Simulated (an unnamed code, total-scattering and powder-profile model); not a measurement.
## One structure, several PDFs: TiIn4GaCo

Space group P4/mmm (no. 123), a = 4.4336 Å, c = 7.0366 Å.

| site | atom | x | y | z |
| --- | --- | --- | --- | --- |
| 4i | In | 1/2 | 0 | 0.7108 |
| 1c | Ga | 1/2 | 1/2 | 0 |
| 1b | Co | 0 | 0 | 1/2 |
| 1a | Ti | 0 | 0 | 0 |

A made-up structure: cell and coordinates come from a PBE relaxation of a made-up starting structure.

Simulated PDF in the usual small-box form: Gaussian pair peaks weighted by bi bj/⟨b⟩² (atomic numbers for X-rays), the baseline −4πρ₀r, resolution damping and a Fourier cut at Qmax. Base settings: neutron weights (absorption by In left out), Uiso In 0.0069, Ga 0.0084, Co 0.0102, Ti 0.0116 Å², Qmax 35 Å⁻¹, Qdamp 0.006 Å⁻¹, Qbroad 0.017 Å⁻¹, δ₂ 2.5 Å², r up to 15.0 Å.

Maxima of clear prominence from the shortest distance on (24 at most), r in Å (G in Å⁻²): 2.67 (1.5), 3.02 (4.3), 4.40 (5.2), 5.33 (6.3), 6.24 (0.3), 6.99 (5.0), 7.61 (1.5), 8.26 (6.4), 8.84 (-1.9), 9.39 (7.3), 9.90 (4.8), 10.36 (1.0), 10.75 (-2.7), 11.27 (3.3), 12.13 (11.3), 13.29 (1.0), 14.34 (4.7).

Change: Uiso to In 0.0138, Ga 0.0168, Co 0.0204, Ti 0.0232.

Maxima: 3.02 (3.0), 4.41 (3.5), 5.30 (4.7), 6.16 (-0.2), 6.99 (2.6), 7.64 (0.8), 8.24 (4.3), 9.39 (4.1), 9.89 (2.4), 11.27 (1.0), 12.13 (7.5), 13.28 (0.1), 14.33 (2.9). Against the base, the maximum at 2.67 Å is no longer clear, the r.m.s. of G beyond 10.5 Å goes from 3.17 to 2.41 and the largest change of G is -3.7 Å⁻², at 12.2 Å. Widths go as √(Ui + Uj), so peaks sink and close shells merge.

Change: Uiso to In 0.0276, Ga 0.0336, Co 0.0408, Ti 0.0464.

Maxima: 2.98 (2.0), 4.41 (2.2), 5.28 (3.0), 6.15 (-0.9), 7.01 (1.0), 8.21 (2.5), 9.45 (2.2), 11.30 (-0.3), 12.11 (4.7), 13.20 (-0.2), 14.36 (1.7). Against the base, the maximum at 2.67 Å is no longer clear, the r.m.s. of G beyond 10.5 Å goes from 3.17 to 1.74 and the largest change of G is -6.5 Å⁻², at 12.2 Å. Widths go as √(Ui + Uj), so peaks sink and close shells merge.

Measured cost of a run of the study that this comes from (unnamed code, cell relaxation, PBE, spin-polarised, TiIn4GaCo, 7 atoms, k-mesh 6×6×4, cutoff 420 eV): 1.9 min on 4 threads of Intel Xeon Platinum 8259CL at 2.50GHz (Skylake/Cascade Lake), shared host.

[A formula made up here can match a known compound.]
